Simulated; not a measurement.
# λ, α²F and ρ(T) of SrNiAg in the AlB2 type

The plan: relax SrNiAg in the AlB2 type, check its phonons, and, if the lattice is stable, compute its Eliashberg function and ρ(T).

Program: an electronic-structure code. Level of theory: DFT PBEsol, scalar-relativistic, plane waves, PAW; PAW set soft_1. Results are calculated unless marked as measured.

The structure was built from a prototype and need not be the compound's stable phase.

## 1. Starting point

The structure is hexagonal, space group P-6m2 (No. 187). Conventional cell: a = 4.524 Å, b = 4.524 Å, c = 4.750 Å, α = 90.00°, β = 90.00°, γ = 120.00°. Nearest to Sr lie 6 Ni at 3.53 Å and 6 Ag at 3.53 Å. Nearest to Ag lie 3 Ni at 2.61 Å and 6 Sr at 3.53 Å. Ni has 3 Ag at 2.61 Å and 6 Sr at 3.53 Å nearest. Farther neighbours are not listed.

Coordinates:

```cif
data_structure
_symmetry_space_group_name_H-M 'P-6m2'
_symmetry_Int_Tables_number 187
_cell_length_a 4.5240
_cell_length_b 4.5240
_cell_length_c 4.7502
_cell_angle_alpha 90.000
_cell_angle_beta 90.000
_cell_angle_gamma 120.000
_cell_volume 84.20
loop_
_atom_site_label
_atom_site_type_symbol
_atom_site_symmetry_multiplicity
_atom_site_Wyckoff_symbol
_atom_site_fract_x
_atom_site_fract_y
_atom_site_fract_z
_atom_site_occupancy
Sr1 Sr 1 a 0.00000 0.00000 0.00000 1
Ag1 Ag 1 d 0.33333 0.66667 0.50000 1
Ni1 Ni 1 f 0.66667 0.33333 0.50000 1
```

## 2. Relaxing cell and atoms

The structure is brought to rest under this functional.

Contents of input.yaml:

```yaml
crystal:
  lattice:
    - [4.52403, 0.0, 0.0]
    - [-2.26202, 3.91793, 0.0]
    - [0.0, 0.0, 4.75023]
  atoms:
    - { symbol: Sr, position: [0.0, 0.0, 0.0] }
    - { symbol: Ag, position: [0.33333333, 0.66666667, 0.5] }
    - { symbol: Ni, position: [0.66666667, 0.33333333, 0.5] }
kpoints:
  mp_grid: { grid: [9, 9, 6] }
hamiltonian:
  xc: pbesol
  pseudopotentials: { kind: paw, paw: { folder: soft_1 }, xc_functional: pbe }
scf:
  occupations: { method: gaussian, width: 0.1 }
output:
  forces: true
  stress: true
  eigenvalues: true
relax:
  adjacent_minimum: "off"
  f_tol: 0.005
  max_steps: 80
  cell: { stress_tol: 0.05 }
```

The run is started by

```bash
dft run input.yaml --threads 4 --pin off --max-ram 12288MiB --backend cpu --events-out ev --progress --plain --runs-dir out
```

Numbers of over 12 decimals in the logs are rounded to 6 here.

Log:

```text
Engine: dft, x86_64-unknown-linux-gnu
Pseudopotentials: kind: paw
Pseudopotential: Sr, paw, valence charge 10, recommended cutoff 420 eV (normal), soft_1/Sr.paw
Pseudopotential: Ag, paw, valence charge 19, recommended cutoff 420 eV (normal), soft_1/Ag.paw
Pseudopotential: Ni, paw, valence charge 18, recommended cutoff 420 eV (normal), soft_1/Ni.paw
Functional definition: PBEsol
  exchange = pbesol_x
  correlation = pbesol_c
Crystal: 3 atoms, lattice volume = 84.197 Å³
Basis set: ecut = 420 eV, 1629 PW (Γ), exchange–correlation on 64×64×64 points (8 copies of the dense FFT grid, shifted against one another)
Bands: 29, of which v1, the nominal top of the filled ones, is band 24 counted from 1 (23 counted from 0)
Symmetry: 12 space group operations
Space group: P-6m2 (ITA 187), of the structure as read, at distance tolerance 4.4e-5 Å
k-points: 48 of 486 (time reversal used)
Non-local potential: Sr, projectors of the file, l = 0: 3, l = 1: 2, l = 2: 2
Non-local potential: Ag, projectors of the file, l = 0: 3, l = 1: 2, l = 2: 2, l = 3: 1
Non-local potential: Ni, projectors of the file, l = 0: 3, l = 1: 2, l = 2: 3, l = 3: 1
PAW form: soft (Blöchl's): semilocal exchange-correlation on the pseudo side does not see the compensation charge
PAW frozen core: Sr, regenerated for the run's functional, and the local potential with it (the file was generated under x = pbe(κ = 0.804, μ = 0.219515), c = pbe(β = 0.066725))
PAW frozen core: Ag, regenerated for the run's functional, and the local potential with it (the file was generated under x = pbe(κ = 0.804, μ = 0.219515), c = pbe(β = 0.066725))
PAW frozen core: Ni, regenerated for the run's functional, and the local potential with it (the file was generated under x = pbe(κ = 0.804, μ = 0.219515), c = pbe(β = 0.066725))
PAW one-centre angular grid: Sr, 110 points (default); XC on 64 Gauss nodes
PAW one-centre angular grid: Ag, 590 points (default); XC on 64 Gauss nodes
PAW one-centre angular grid: Ni, 590 points (default); XC on 64 Gauss nodes
Initial density: superposition of atomic densities (chi_scale 0.1, normalization cell, long waves kept (reshape's long-wave potential 0.00 eV rms))
Initial wavefunctions: pseudopotential atomic-orbital guess
Functional: x = pbesol(κ = 0.804, μ = 0.123457), c = pbesol(β = 0.046)
SCF iter   1: F=—  HF=-16822.738876 eV  |F-HF|=—  |Δ(HF+E_count)|=         —  Δρ=1.62e-1  dr2=2.92e1  ethr=3.10e-3  ⟨swp⟩=7.3  Hψ=7145  notcnv=0
preconditioner: auto → Kerker (q_TF=auto, 2.476 Å⁻¹)  [metal: Δε(μ)=0.061 eV  Ē_g=7.914 eV  σ=0.100 eV  W_gap=0.33  n_scr=20 (ndim 8)  ℏωp=21.8 eV  f_vac=0.000  D(μ)=1.56/eV (n_scr^D=8)]
SCF iter   2: F=—  HF=-16820.147631 eV  |F-HF|=—  |Δ(HF+E_count)|=    2.59e0  Δρ=6.01e-2  dr2=5.33e0  ethr=3.10e-3  ⟨swp⟩=2.9  Hψ=3062  notcnv=0  defer=49
SCF iter   3: F=—  HF=-16819.247705 eV  |F-HF|=—  |Δ(HF+E_count)|=   9.00e-1  Δρ=2.16e-2  dr2=8.64e-1  ethr=3.10e-3  ⟨swp⟩=2.5  Hψ=2214  notcnv=0  defer=48
SCF iter   4: F=—  HF=-16819.053869 eV  |F-HF|=—  |Δ(HF+E_count)|=   1.94e-1  Δρ=1.10e-2  dr2=1.87e-1  ethr=1.84e-3  ⟨swp⟩=2.4  Hψ=2006  notcnv=0  defer=48
SCF iter   5: F=—  HF=-16819.011797 eV  |F-HF|=—  |Δ(HF+E_count)|=   4.21e-2  Δρ=4.28e-3  dr2=1.46e-2  ethr=3.98e-4  ⟨swp⟩=2.4  Hψ=2133  notcnv=0  defer=48
SCF iter   6: F=—  HF=-16819.009639 eV  |F-HF|=—  |Δ(HF+E_count)|=   2.16e-3  Δρ=1.99e-3  dr2=3.46e-3  ethr=3.10e-5  ⟨swp⟩=2.0  Hψ=2330  notcnv=0  defer=47
SCF iter   7: F=—  HF=-16819.009578 eV  |F-HF|=—  |Δ(HF+E_count)|=   6.08e-5  Δρ=1.46e-3  dr2=2.39e-3  ethr=7.36e-6  ⟨swp⟩=2.1  Hψ=1759  notcnv=0  defer=47
SCF iter   8: F=—  HF=-16819.009037 eV  |F-HF|=—  |Δ(HF+E_count)|=   5.41e-4  Δρ=5.31e-4  dr2=3.02e-4  ethr=5.09e-6  ⟨swp⟩=2.3  Hψ=1688  notcnv=0  defer=47
SCF iter   9: F=—  HF=-16819.009003 eV  |F-HF|=—  |Δ(HF+E_count)|=   3.35e-5  Δρ=1.10e-4  dr2=1.04e-5  ethr=6.43e-7  ⟨swp⟩=2.0  Hψ=1717  notcnv=0  defer=47
SCF iter  10: F=—  HF=-16819.008970 eV  |F-HF|=—  |Δ(HF+E_count)|=   3.30e-5  Δρ=3.80e-5  dr2=1.78e-6  ethr=2.21e-8  ⟨swp⟩=2.5  Hψ=2353  notcnv=0  defer=47
SCF iter  11: F=—  HF=-16819.008970 eV  |F-HF|=—  |Δ(HF+E_count)|=   2.97e-8  Δρ=1.65e-5  dr2=2.42e-7  ethr=3.78e-9  ⟨swp⟩=2.0  Hψ=1704  notcnv=0  defer=47
SCF iter  12: F=-16819.008970 eV  HF=-16819.008970 eV  |F-HF|=5.52e-8  |Δ(HF+E_count)|=   7.20e-9  Δρ=8.02e-6  dr2=7.47e-8  ethr=2.13e-10  ⟨swp⟩=12.1  Hψ=6908  notcnv=0
SCF 1 converged in 12 iterations: F = -16819.008970 eV  dr2 = 7.47e-8
  greatest PAW one-centre occupation: 1.001 electrons in one spin orbital (limit 2), on the Ag atom at site 1 (counted from 0), in its partial waves of l = 0
relax step   1: F+E_penalty+E_count = -16819.00897014 eV  Δ(F+E_penalty+E_count) = +0.000e0 eV  max|allowed force component| = 4.009e-17 eV/Å  Δτ_max = 0.0000 Å  P = -7.429 GPa  Ω = 84.197 Å³  (12 SCF iters, dr2 threshold 1.00e-7 eV, accepted)
Crystal: 3 atoms, lattice volume = 74.292 Å³
Basis set: ecut = 420 eV, 1485 PW (Γ), exchange–correlation on 64×64×64 points (8 copies of the dense FFT grid, shifted against one another)
Initial density: handed on by an earlier stage of this run
Initial wavefunctions: those handed on with the density
iter 1 solved again at ethr=6.17e-4 eV; its pass at ethr=3.10e-3 eV (dr2=2.90e-1 eV) is discarded
SCF iter   1: F=—  HF=-16819.444420 eV  |F-HF|=—  |Δ(HF+E_count)|=         —  Δρ=1.51e-2  dr2=2.95e-1  ethr=6.17e-4  ⟨swp⟩=1.0  Hψ=7441  notcnv=0
preconditioner: auto → Resta (q_TF=auto, 2.528 Å⁻¹)  ε∞=8.2  [insulator: Δε(μ)=0.117 eV  Ē_g=8.647 eV  σ=0.100 eV  W_gap=0.59  n_scr=20 (ndim 8)  ℏωp=23.2 eV  f_vac=0.000  D(μ)=1.25/eV (n_scr^D=8)  ε∞_Penn≈8.2]
SCF iter   2: F=—  HF=-16819.388448 eV  |F-HF|=—  |Δ(HF+E_count)|=   5.60e-2  Δρ=5.40e-3  dr2=4.97e-2  ethr=6.17e-4  ⟨swp⟩=2.0  Hψ=2151  notcnv=0
preconditioner: auto → Kerker (q_TF=auto, 2.528 Å⁻¹)  [metal: Δε(μ)=0.075 eV  Ē_g=8.742 eV  σ=0.100 eV  W_gap=0.39  n_scr=20 (ndim 8)  ℏωp=23.2 eV  f_vac=0.000  D(μ)=1.33/eV (n_scr^D=8)]
SCF iter   3: F=—  HF=-16819.375903 eV  |F-HF|=—  |Δ(HF+E_count)|=   1.25e-2  Δρ=2.01e-3  dr2=7.40e-3  ethr=1.06e-4  ⟨swp⟩=1.0  Hψ=1777  notcnv=0  defer=1
SCF iter   4: F=—  HF=-16819.373632 eV  |F-HF|=—  |Δ(HF+E_count)|=   2.27e-3  Δρ=6.26e-4  dr2=4.21e-4  ethr=1.57e-5  ⟨swp⟩=2.0  Hψ=1802  notcnv=0  defer=3
SCF iter   5: F=—  HF=-16819.373534 eV  |F-HF|=—  |Δ(HF+E_count)|=   9.81e-5  Δρ=1.92e-4  dr2=3.47e-5  ethr=8.95e-7  ⟨swp⟩=2.0  Hψ=1859  notcnv=0  defer=3
SCF iter   6: F=—  HF=-16819.373529 eV  |F-HF|=—  |Δ(HF+E_count)|=   4.89e-6  Δρ=5.43e-5  dr2=2.15e-6  ethr=7.38e-8  ⟨swp⟩=2.2  Hψ=2110  notcnv=0  defer=3
[...]
SCF iter   4: F=—  HF=-16819.456970 eV  |F-HF|=—  |Δ(HF+E_count)|=   1.54e-3  Δρ=7.88e-4  dr2=4.55e-4  ethr=1.08e-5  ⟨swp⟩=2.2  Hψ=2668  notcnv=0
SCF iter   5: F=—  HF=-16819.456913 eV  |F-HF|=—  |Δ(HF+E_count)|=   5.77e-5  Δρ=2.52e-4  dr2=6.05e-5  ethr=9.67e-7  ⟨swp⟩=1.6  Hψ=1516  notcnv=0
SCF iter   6: F=—  HF=-16819.456882 eV  |F-HF|=—  |Δ(HF+E_count)|=   3.10e-5  Δρ=8.39e-5  dr2=6.54e-6  ethr=1.29e-7  ⟨swp⟩=2.1  Hψ=2126  notcnv=0
SCF iter   7: F=—  HF=-16819.456881 eV  |F-HF|=—  |Δ(HF+E_count)|=   1.08e-6  Δρ=5.06e-5  dr2=1.43e-6  ethr=1.39e-8  ⟨swp⟩=2.1  Hψ=2176  notcnv=0
SCF iter   8: F=-16819.456881 eV  HF=-16819.456881 eV  |F-HF|=4.75e-8  |Δ(HF+E_count)|=   3.22e-8  Δρ=8.08e-6  dr2=7.05e-8  ethr=6.38e-10  ⟨swp⟩=8.9  Hψ=8508  notcnv=0
SCF 3 converged in 8 iterations: F = -16819.456881 eV  dr2 = 7.05e-8
relax step   3: F+E_penalty+E_count = -16819.45688060 eV  Δ(F+E_penalty+E_count) = -8.335e-2 eV  max|allowed force component| = 4.934e-17 eV/Å  Δτ_max = 0.0000 Å  P = +0.793 GPa  Ω = 67.525 Å³  energy of the carried Pulay correction = +2.985e-3 eV  (8 SCF iters, dr2 threshold 3.00e-7 eV, accepted)
[...]
relax step   4: F+E_penalty+E_count = -16819.46325454 eV  Δ(F+E_penalty+E_count) = -6.374e-3 eV  max|allowed force component| = 1.943e-16 eV/Å  Δτ_max = 0.0000 Å  P = +0.032 GPa  Ω = 68.046 Å³  energy of the carried Pulay correction = +2.852e-3 eV  (6 SCF iters, dr2 threshold 3.00e-7 eV, accepted)
[...]
relax step   5: F+E_penalty+E_count = -16819.46435955 eV  Δ(F+E_penalty+E_count) = -1.105e-3 eV  max|allowed force component| = 8.943e-17 eV/Å  Δτ_max = 0.0000 Å  P = +0.011 GPa  Ω = 67.846 Å³  energy of the carried Pulay correction = +2.872e-3 eV  (6 SCF iters, dr2 threshold 2.51e-7 eV, accepted)
[...]
relax step   6: F+E_penalty+E_count = -16819.46155061 eV  Δ(F+E_penalty+E_count) = +2.809e-3 eV  max|allowed force component| = 8.943e-17 eV/Å  Δτ_max = 0.0000 Å  P = +0.004 GPa  Ω = 67.846 Å³  stress off target by 5.70e-2 GPa  SCF on the basis re-selected at this cell (its energy is not comparable with the rows above)  (9 SCF iters)
[...]
relax step   7: F+E_penalty+E_count = -16819.46158731 eV  Δ(F+E_penalty+E_count) = -3.670e-5 eV  max|allowed force component| = 7.710e-17 eV/Å  Δτ_max = 0.0000 Å  P = +0.001 GPa  Ω = 67.803 Å³  energy of the carried Pulay correction = +1.664e-6 eV  (6 SCF iters, dr2 threshold 8.13e-9 eV, accepted)
iter 1 solved again at ethr=1.83e-5 eV; its pass at ethr=3.10e-3 eV (dr2=8.61e-3 eV) is discarded
SCF iter   1: F=—  HF=-16819.461557 eV  |F-HF|=—  |Δ(HF+E_count)|=         —  Δρ=2.44e-5  dr2=6.17e-7  ethr=1.83e-5  ⟨swp⟩=2.4  Hψ=9303  notcnv=0
eigensolver tolerance schedule: the retry pair's looser diagonalisation over-reported the residual by 13970.68 of it (diagonalisation noise at an unbounded share of the residual, at the tolerance the schedule requests for it); recorded, not acted on — ethr = c·dr2/N_el stays at c = 1.0e-1
preconditioner: auto → Kerker (q_TF=auto, 2.567 Å⁻¹)  [metal: Δε(μ)=0.009 eV  Ē_g=9.078 eV  σ=0.100 eV  W_gap=0.05  n_scr=20 (ndim 8)  ℏωp=24.3 eV  f_vac=0.000  D(μ)=1.93/eV (n_scr^D=20)]
SCF iter   2: F=—  HF=-16819.461584 eV  |F-HF|=—  |Δ(HF+E_count)|=   2.73e-5  Δρ=1.11e-5  dr2=6.91e-8  ethr=1.31e-9  ⟨swp⟩=4.0  Hψ=4095  notcnv=0
SCF iter   3: F=—  HF=-16819.461584 eV  |F-HF|=—  |Δ(HF+E_count)|=   1.28e-8  Δρ=7.17e-6  dr2=3.43e-8  ethr=1.47e-10  ⟨swp⟩=1.1  Hψ=1455  notcnv=0
SCF iter   4: F=—  HF=-16819.461584 eV  |F-HF|=—  |Δ(HF+E_count)|=   8.85e-9  Δρ=3.84e-6  dr2=1.36e-8  ethr=7.31e-11  ⟨swp⟩=1.0  Hψ=1392  notcnv=0
SCF iter   5: F=—  HF=-16819.461584 eV  |F-HF|=—  |Δ(HF+E_count)|=   2.07e-9  Δρ=2.82e-6  dr2=8.37e-9  ethr=2.90e-11  ⟨swp⟩=1.0  Hψ=1392  notcnv=0
SCF iter   6: F=—  HF=-16819.461584 eV  |F-HF|=—  |Δ(HF+E_count)|=   1.45e-9  Δρ=2.17e-6  dr2=4.76e-9  ethr=1.78e-11  ⟨swp⟩=1.0  Hψ=1394  notcnv=0
SCF iter   7: F=—  HF=-16819.461584 eV  |F-HF|=—  |Δ(HF+E_count)|=   1.82e-9  Δρ=6.47e-7  dr2=4.17e-10  ethr=1.01e-11  ⟨swp⟩=2.0  Hψ=1922  notcnv=0
SCF iter   8: F=—  HF=-16819.461584 eV  |F-HF|=—  |Δ(HF+E_count)|=  6.18e-11  Δρ=7.31e-7  dr2=5.46e-10  ethr=1.00e-12  ⟨swp⟩=1.2  Hψ=1404  notcnv=0
SCF iter   9: F=—  HF=-16819.461584 eV  |F-HF|=—  |Δ(HF+E_count)|=  1.82e-10  Δρ=3.36e-7  dr2=1.20e-10  ethr=1.00e-12  ⟨swp⟩=2.2  Hψ=1935  notcnv=0
SCF iter  10: F=-16819.461584 eV  HF=-16819.461584 eV  |F-HF|=7.28e-12  |Δ(HF+E_count)|=  4.37e-11  Δρ=1.15e-8  dr2=1.70e-13  ethr=1.00e-12  ⟨swp⟩=6.1  Hψ=7384  notcnv=0
SCF 8 converged in 10 iterations: F = -16819.461584 eV  dr2 = 1.70e-13
relax step   8: F+E_penalty+E_count = -16819.46158381 eV  Δ(F+E_penalty+E_count) = +3.507e-6 eV  max|allowed force component| = 5.243e-17 eV/Å  Δτ_max = 0.0000 Å  P = +0.001 GPa  Ω = 67.803 Å³  stress off target by 1.54e-3 GPa  SCF on the basis re-selected at this cell (its energy is not comparable with the rows above)  (10 SCF iters)
basis re-selected at this cell: Δ(F+E_penalty+E_count) = +3.507e-6 eV, ΔP = -0.000 GPa vs the last step (what re-selecting the basis moved, of the pressure what is left beyond the Pulay correction that the steps carried, after the strain that the cell walked since its last selection, with what the two solves' SCF thresholds leave and, on support functions, any second-order correction that the steps lacked; it is no m [...]
SCF converged after 10 iterations
Free energy (F): -16819.461584 eV
Harris-Foulkes:  -16819.461584 eV  (|F-HF|=7.28e-12)
Internal energy: -16819.451957 eV  (E = F + TS)
E sigma→0 (E₀):  -16819.456770 eV
Entropy (-TS):   -0.009627 eV (-3.209 meV/atom)
Fermi energy:    10.995161 eV
--- Per-component energies (eV) ---
  E_band       = -818.888028
  E_kinetic    = 1043.268452
  E_local      = -7846.489756  (includes V_loc(G=0)·N_el)
  E_nonlocal   = 157.986386
  E_hartree    = 3739.935089
  E_xc         = -442.622913
  E_vxc        = -499.822160  (∫ρ·V_xc dr)
  E_paw        = -8156.929861  (= ΣΔE_a)
  E_vpaw       = -1153.702389  (= ΣTr[D̂ρ^β])
  E_aug_tail   = 0.001243  (compensation charges beyond the density's cutoff)
  E_ewald      = -5315.254975
  E_core_change = 0.654377  (= ΣΔE_core)
  E_smearing   = -0.009627  (= −TS)
  E_closure    = 0.000000  (closes the sum)
  Σ components = -16819.461584   (vs F -16819.461584, Δ=0.00e0)
--- Forces (eV/Å), atoms counted from 1 ---
  atom   1  Sr     0.00000000     0.00000000     0.00000000
  atom   2  Ag    -0.00000000    -0.00000000     0.00000000
  atom   3  Ni     0.00000000     0.00000000    -0.00000000
  max |Σ_I F_I| component: 4.63e-17 eV/Å
--- Stress (GPa, compression-positive) ---
        0.001538      -0.000000      -0.000000
       -0.000000       0.001538       0.000000
       -0.000000       0.000000      -0.000317
  P = ⅓ Tr σ = 0.0009 GPa (0.009 kbar)
--- Band table (eV; the first three rows and the last of 48) ---
  k-point 0: bands = [... 20 lower, 9.8929, 10.1879, 10.1879, 13.3098, 13.3098, 13.5080, 14.2660, 16.6355, ... 1 higher]
  k-point 1: bands = [... 20 lower, 9.9263, 10.1847, 10.1847, 12.2914, 13.6300, 13.6300, 14.8788, 16.1875, ... 1 higher]
  k-point 2: bands = [... 20 lower, 9.7247, 10.1687, 10.1687, 10.7246, 14.4764, 14.4764, 15.6273, 15.6273, ... 1 higher]
  k-point 47: bands = [... 20 lower, 10.2664, 10.3513, 10.3639, 10.6002, 12.0446, 12.2260, 12.2291, 16.5417, ... 1 higher]
--- Relaxed structure (6 steps of the walk, 6 accepted, 2 SCFs on fresh bases) ---
  F+E_penalty+E_count = -16819.46158381 eV   max|allowed force component| = 5.243e-17 eV/Å   (the final SCF, on the basis selected at the relaxed cell)
  cell:  # Å, volume = 67.8034 Å³
    - [4.320439, 2.7568398197511375e-6, 0]
    - [-2.160222, 3.741609, -1.1746132318675323e-17]
    - [0, -1.424142007186824e-17, 4.194351]
  atoms:
    - { symbol: Sr, position: [0, 0, 0] }
    - { symbol: Ag, position: [0.333333, 0.666667, 0.5] }
    - { symbol: Ni, position: [0.666667, 0.333333, 0.5] }
```

The job ended after 23 s (4 threads of Intel Xeon 6975P-C (Granite Rapids), shared host; peak memory 0.54 GiB).

This run has no spin polarisation, although Ni can carry a moment.

Step by step:

```tsv
step	energy less that of the first step (eV)	largest force component (eV/Å)	pressure (GPa)	volume (Å³)
1	0.0000	0.0000	-7.43	84.20
2	-0.3646	0.0000	-3.75	74.29
3	-0.4479	0.0000	0.79	67.53
4	-0.4543	0.0000	0.03	68.05
5	-0.4554	0.0000	0.01	67.85
6*	-0.4526	0.0000	0.00	67.85
7	-0.4526	0.0000	0.00	67.80
8*	-0.4526	0.0000	0.00	67.80
```

Relaxation steps marked * repeat the geometry before them on a plane-wave basis chosen anew for their cell, so energy and pressure can jump there.

The run keeps the 12 symmetry operations that it works with, so distortions that break them were not tested.

```tsv
conventional cell, symmetrised	before	after	change
a (Å)	4.524	4.320	-4.5 %
b (Å)	4.524	4.320	-4.5 %
c (Å)	4.750	4.194	-11.7 %
volume (Å³/atom)	28.07	22.60	-19.5 %
```

Final coordinates:

```xyz
3
Lattice="4.3204 0.0000 0.0000 -2.1602 3.7416 0.0000 0.0000 0.0000 4.1944" Properties=species:S:1:pos:R:3 pbc="T T T"
Sr    0.0000    0.0000    0.0000
Ag    0.0000    2.4944    2.0972
Ni    2.1602    1.2472    2.0972
```

Numbers from this step:

| Quantity | Value |
| --- | --- |
| pressure | 9.19e-4 GPa |
| volume per atom | 22.60 Å³/atom |
| metallic on mesh | yes |
| gap on the k-mesh | 0 eV |

The largest force is now zero by symmetry and the largest stress component 0.0015 GPa.

## 3. Relaxing cell and atoms

The cell moved far, so the relaxation is started again from the new cell to confirm it.

input.yaml, the sections that differ from step 2:

```yaml
crystal:
  lattice:
    - [4.3204393658, 2.7568e-06, 0.0]
    - [-2.1602220704, 3.7416088678, 0.0]
    - [0.0, 0.0, 4.1943511971]
  atoms:
    - { symbol: Sr, position: [0.0, 0.0, 0.0] }
    - { symbol: Ag, position: [0.3333333333, 0.6666666667, 0.5] }
    - { symbol: Ni, position: [0.6666666667, 0.3333333333, 0.5] }
kpoints:
  mp_grid: { grid: [9, 9, 8] }
# hamiltonian, scf, output, relax: as in step 2
```

Log:

```text
[the first part of the log is left out]
  E_paw        = -8156.974888  (= ΣΔE_a)
  E_vpaw       = -1153.785618  (= ΣTr[D̂ρ^β])
  E_aug_tail   = 0.001234  (compensation charges beyond the density's cutoff)
  E_ewald      = -5319.618681
  E_core_change = 0.654377  (= ΣΔE_core)
  E_smearing   = -0.008045  (= −TS)
  E_closure    = 0.000000  (closes the sum)
  Σ components = -16819.467683   (vs F -16819.467683, Δ=0.00e0)
[...]
--- Stress (GPa, compression-positive) ---
        0.033755       0.000000      -0.000000
        0.000000       0.033755       0.000000
       -0.000000       0.000000      -0.024480
  P = ⅓ Tr σ = 0.0143 GPa (0.143 kbar)
--- Band table (eV; the first three rows and the last of 60) ---
[...]
--- Relaxed structure (2 steps of the walk, 2 accepted, 1 SCFs on fresh bases) ---
[...]
cell:  # Å, volume = 67.7197 Å³
    - [4.321793, 2.7576872115300365e-6, -1.2354366916957215e-19]
    - [-2.160899, 3.742781, 0]
    - [-1.1993815739756836e-19, 0, 4.186556]
  atoms:
    - { symbol: Sr, position: [0, 0, 0] }
    - { symbol: Ag, position: [0.333333, 0.666667, 0.500000] }
    - { symbol: Ni, position: [0.666667, 0.333333, 0.500000] }
```

Run time: 8.8 s. Hardware: 4 threads; peak memory 0.56 GiB.

The steps of the relaxation:

```tsv
step	energy less that of the first step (eV)	largest force component (eV/Å)	pressure (GPa)	volume (Å³)
1	0.0000	0.0000	-0.03	67.80
2	-0.0001	0.0000	0.01	67.72
3	-0.0001	0.0000	0.01	67.72
```

The log counts 1 steps on a newly chosen plane-wave basis, not all of them marked here; energy and pressure can jump at such steps.

```tsv
conventional cell, symmetrised	before	after	change
a (Å)	4.320	4.322	+0.0 %
b (Å)	4.320	4.322	+0.0 %
c (Å)	4.194	4.187	-0.2 %
volume (Å³/atom)	22.60	22.57	-0.1 %
```

The relaxed structure:

```xyz
3
Lattice="4.3218 0.0000 0.0000 -2.1609 3.7428 0.0000 0.0000 0.0000 4.1866" Properties=species:S:1:pos:R:3 pbc="T T T"
Sr    0.0000    0.0000    0.0000
Ag    0.0000    2.4952    2.0933
Ni    2.1609    1.2476    2.0933
```

This step gave:

- pressure: 0.01434 GPa
- volume per atom: 22.57 Å³/atom

The largest force is now zero by symmetry and the largest stress component 0.034 GPa.

(Part 1 of 3 ends here.)

[Logs are printed without paths, hosts, clocks, repeated set-up lines and the standing remarks that a program may print on its own settings, such as how far it seeks lower states.]

[Hosts, paths, dates, database ids (printed as entryN), source tags and the programs' standing remarks are cut or masked in the printed files.]
